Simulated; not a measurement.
# SnS2 monolayer (2H): modes against uniaxial strain along the armchair direction, normal to a, with the width clamped, part 3 of 3

Aim: how do the optical modes of SnS2 monolayer (2H) shift and split under this strain?

DFT PBE, scalar-relativistic, plane waves, PAW; PAW set soft_1.

So far, highest optical mode at the zone centre (no LO-TO term) (cm⁻¹): step 5 (modes at rest) 350; step 7 (strain 5 %) 344.

### Step 8. Relaxation of a member: uniaxial strain of -3 % along the armchair direction, normal to a, with the width clamped (continued)

Hardly anything moved in the relaxation; the energy changed by under 0.2 meV an atom.

Numbers from this step:

```
gap on the k-mesh : 0.6474 eV
area per atom     : 3.659 Å²
```

The largest force component left is 0.028 meV/Å.

### Step 9. Zone-centre modes of the member: uniaxial strain of -3 % along the armchair direction, normal to a, with the width clamped

The zone-centre modes follow for uniaxial strain of -3 % along the armchair direction, normal to a, with the width clamped.

input.yaml reads:

```yaml
crystal:
  lattice:
    - [3.6146835412, 0.0, 0.0]
    - [-1.8073417706, 3.0364955402, 0.0]
    - [0.0, 0.0, 30.0]
  atoms:
    - { symbol: Sn, position: [0.3321308729, 0.6642617458, 0.3333333333] }
    - { symbol: S, position: [0.6672678969, 0.3345357938, 0.387383357] }
    - { symbol: S, position: [0.6672678969, 0.3345357938, 0.2792833096] }
  periodic: [true, true, false]
kpoints:
  mp_grid: { grid: [9, 9, 1] }
hamiltonian:
  xc: pbe
  pseudopotentials: { kind: paw, paw: { folder: soft_1 } }
scf:
  occupations: { method: fixed }
output:
  eigenvalues: true
phonons:
  method: dfpt
```

On the command line:

```console
dft run input.yaml --threads 4 --pin off --max-ram 16384MiB --backend cpu --events-out ev --progress --plain --runs-dir out
```

Numbers of over 12 decimals in the logs are rounded to 6 here.

Output:

```text
[...]
Crystal: 3 atoms, lattice volume = 329.279 Å³
Basis set: ecut = 420 eV, 6361 PW (Γ), exchange–correlation on 60×60×432 points (8 copies of the dense FFT grid, shifted against one another)
Bands: 17, of which v1, the nominal top of the filled ones, is band 13 counted from 1 (12 counted from 0)
Symmetry: 4 space group operations
k-points: 25 of 81 (irreducible under 2 space group operations, time reversal used)
[...]
k-point 2: bands = [... 9 lower, -8.4159, -7.9380, -7.3485, -6.7104, -4.4280, -2.5272, -0.6646, -0.5727]
  k-point 24: bands = [... 9 lower, -9.7054, -9.6890, -7.7265, -6.8713, -4.4787, -2.7289, -0.5116, 0.1786]
  ° read free of the cell's end (the report's vacuum.weakly_bound_levels)
[...]
ASR residual: 6.217e-5 → 0.000e0 eV/Å²; symmetrization residual: 8.254e-6 eV/Å²
  ASR residual per site (eV/Å²): 6.22e-5 5.29e-6 5.29e-6
  Γ frequencies (cm⁻¹): -115.28 -101.58 0.00 0.00 0.00 188.87 195.51 346.81 353.70
[...]
[key lines of the parts left out:]
SCF converged after 11 iterations
Free energy (F): -7828.670918 eV
Fermi energy:    -6.223525 eV
```

Run time: 36 s. Hardware: 4 threads of Arm Neoverse V1, shared host; peak memory 1.1 GiB.

This step gave:

```yaml
sum_rule_residual_before_enforcement: 6.22e-5 eV/Å²
highest_optical_mode_at_the_zone_centre_no_lo_to_term: 353.7 cm⁻¹
lowest_optical_zone_centre_mode: -115.3 cm⁻¹
```

Without the LO-TO term. Patterns of degenerate modes are one choice out of their space. The modes at Γ (shares of kinetic energy by element, %) (negative means imaginary):

| mode | frequency (cm⁻¹) | symmetry | Sn % | S % |
| --- | --- | --- | --- | --- |
| 1 | -115.3 | A2 | 0 | 100 |
| 2 | -101.6 | B1 | 0 | 100 |
| 3 | 0.0 | acoustic | 65 | 35 |
| 4 | 0.0 | acoustic | 65 | 35 |
| 5 | 0.0 | acoustic | 65 | 35 |
| 6 | 188.9 | B2 | 35 | 65 |
| 7 | 195.5 | A1 | 35 | 65 |
| 8 | 346.8 | B1 | 35 | 65 |
| 9 | 353.7 | A1 | 0 | 100 |

The lowest optical mode is imaginary, 115.3i cm⁻¹, so the energy falls along it, and the highest lies at 353.7 cm⁻¹.

### Step 10. All members side by side

The members are set side by side, also those not shown above.

Energies are extrapolated to zero smearing, and E0 is that at rest; imaginary frequencies occur in the series; the cell is clamped and the atoms are relaxed. State of the crystal along the series:

| strain (%) | E - E0 (meV/atom) | gap on mesh (eV) |
| --- | --- | --- |
| -3 | 9.949 | 0.6474 |
| -2 | 4.347 | 0.7199 |
| -1 | 1.067 | 0.7885 |
| 0 | 0 | 0.853 |
| 1 | 1.036 | 0.8165 |
| 2 | 4.068 | 0.7766 |
| 3 | 8.984 | 0.7344 |
| 4 | 15.67 | 0.6906 |
| 5 | 24.02 | 0.6459 |

Optical modes are counted from below at rest and tracked from member to member by their patterns, and modes that stay within 0.3 cm⁻¹ of each other stand once; labels, where given, are those at rest, then, where named, those of the strained cell; imaginary frequencies occur in the series; the cell is clamped and the atoms are relaxed. Optical modes along the series:

| strain (%) | optical mode 1 E'' single part (cm⁻¹) | optical mode 2 E'' to A2 single part (cm⁻¹) | optical mode 3 E' to A1 single part (cm⁻¹) | optical mode 4 E' single part (cm⁻¹) | optical mode 5 A2'' (cm⁻¹) | optical mode 6 A1' to A1 (cm⁻¹) |
| --- | --- | --- | --- | --- | --- | --- |
| -3 | -101.6 | -115.3 | 195.5 | 188.9 | 346.8 | 353.7 |
| -2 | -107.5 | -116.7 | 192.2 | 187.4 | 342.9 | 352.5 |
| -1 | -113.4 | -118 | 188.5 | 186 | 338.9 | 351.3 |
| 0 | -119.3 | -119.3 | 184.6 | 184.6 | 335 | 350.1 |
| 1 | -125.1 | -120.4 | 180.3 | 183.3 | 331 | 348.9 |
| 2 | -130.8 | -121.4 | 175.8 | 182.2 | 327.1 | 347.7 |
| 3 | -136.5 | -122.3 | 170.9 | 181.1 | 323.1 | 346.5 |
| 4 | -142 | -123 | 165.6 | 180.2 | 319.2 | 345.3 |
| 5 | -147.4 | -123.6 | 160.1 | 179.4 | 315.4 | 344.1 |

Value and slope at zero strain of a cubic (a lower polynomial where under five rows exist) through the rows within 2 % of rest. Slopes at rest:

| mode | frequency (cm⁻¹) | shift per percent of strain (cm⁻¹) |
| --- | --- | --- |
| optical mode 3 E' to A1 single part | 184.6 | -4.09 |
| optical mode 4 E' single part | 184.6 | -1.33 |
| optical mode 5 A2'' | 335 | -3.96 |
| optical mode 6 A1' to A1 | 350.1 | -1.21 |

### Step 11. Results

```
members                                                          : 9
highest optical mode at the zone centre (no LO-TO term), at rest : 350.1 cm⁻¹
optical mode 3 E' to A1 single part, shift per percent           : -4.09 cm⁻¹
optical mode 4 E' single part, shift per percent                 : -1.33 cm⁻¹
optical mode 5 A2'', shift per percent                           : -3.96 cm⁻¹
optical mode 6 A1' to A1, shift per percent                      : -1.21 cm⁻¹
```

In words: The strain lowers the symmetry: the level at 184.6 cm⁻¹ splits, into 160.1 and 179.4 cm⁻¹ at +5 %. The fastest shift in the table of slopes is -4.1 cm⁻¹ for each percent (optical mode 3 E' to A1 single part). The width is clamped, so the contraction across the strain that a free sheet shows is left out. A mode is imaginary at strain (%) -3, -2, -1, 0, 1, 2, 3, 4 and 5, where this structure is not a minimum. These are harmonic frequencies at zero temperature: anharmonic shifts, linewidths and thermal expansion are left out. Spin-orbit coupling is left out, which can matter for the heavy elements here. The starting cell was built on a prototype and not taken from a measurement. Only the zone centre was solved, so an instability at another wavevector cannot show here. In a sheet the LO-TO splitting vanishes at the zone centre, so no such term is missing here.

[Logs are printed without paths, hosts, clocks, repeated set-up lines and the standing remarks that a program may print on its own settings, such as how far it seeks lower states.]

[Hosts, paths, dates, database ids (printed as entryN), source tags and the programs' standing remarks are cut or masked in the printed files.]
